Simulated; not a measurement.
Computed results, one entry a study.

```
! title: Pd(111) + 1 layer Re(0001) / 5.0 Å vacuum / Pd(111) under bias
! method: plane-wave DFT, PBE, PAW files; density and current solved under bias between two reservoirs (Landauer), atoms on ideal sites; PAW set soft_1 (and 1 further level or step)
! program: unnamed code
! settings of one run: cutoff 420 eV, 8×8×1 k-mesh, Fermi-Dirac occupations, smearing width 0.1 eV, lead face Pd(111), overlayer Re(0001), overlayer layers 1, gap 5 A, plane to plane, PAW set soft 1
! cost: 1 run, 17 min in all on 4 threads of Arm Neoverse V2, shared host (the runs of this entry)
! notes: The program’s warnings: xc potential rough in thin density. On every other k-point the current differs by up to 2.4 % (at -1 V), a sign, though no proof, that the mesh serves. Spin-orbit coupling is left out, which matters for Re.
! conductance at 0 V: 4.4e13 S/m²
! current density at -1 V: -3.41e13 A/m²
! current density at -0.5 V: -1.94e13 A/m²
! current density at 0.5 V: 2.91e13 A/m²
! current density at 1 V: 7.37e13 A/m²
! voltage drop at 1 V: 0.979 V
CELL_PARAMETERS angstrom
2.75050 0.00000 0.00000
-1.37525 2.38201 0.00000
0.00000 0.00000 66.16134
ATOMIC_POSITIONS crystal
Pd 0.00000 0.00000 0.10580
Pd 0.33333 0.66667 0.13975
Pd 0.66667 0.33333 0.17369
Pd 0.00000 0.00000 0.20763
Pd 0.33333 0.66667 0.24158
Pd 0.66667 0.33333 0.27552
Pd 0.00000 0.00000 0.30947
Pd 0.33333 0.66667 0.34341
Pd 0.66667 0.33333 0.37735
Pd 0.00000 0.00000 0.41130
Pd 0.33333 0.66667 0.44524
Re 0.66667 0.33333 0.47919
Pd 0.33333 0.66667 0.55476
Pd 0.66667 0.33333 0.58870
Pd 0.00000 0.00000 0.62265
Pd 0.33333 0.66667 0.65659
Pd 0.66667 0.33333 0.69053
Pd 0.00000 0.00000 0.72448
Pd 0.33333 0.66667 0.75842
Pd 0.66667 0.33333 0.79237
Pd 0.00000 0.00000 0.82631
Pd 0.33333 0.66667 0.86025
Pd 0.66667 0.33333 0.89420
```

[Logs are printed without paths, hosts, clocks, repeated set-up lines and the standing remarks that a program may print on its own settings, such as how far it seeks lower states.]

[Hosts, paths, dates, database ids (printed as entryN), source tags and the programs' standing remarks are cut or masked in the printed files.]
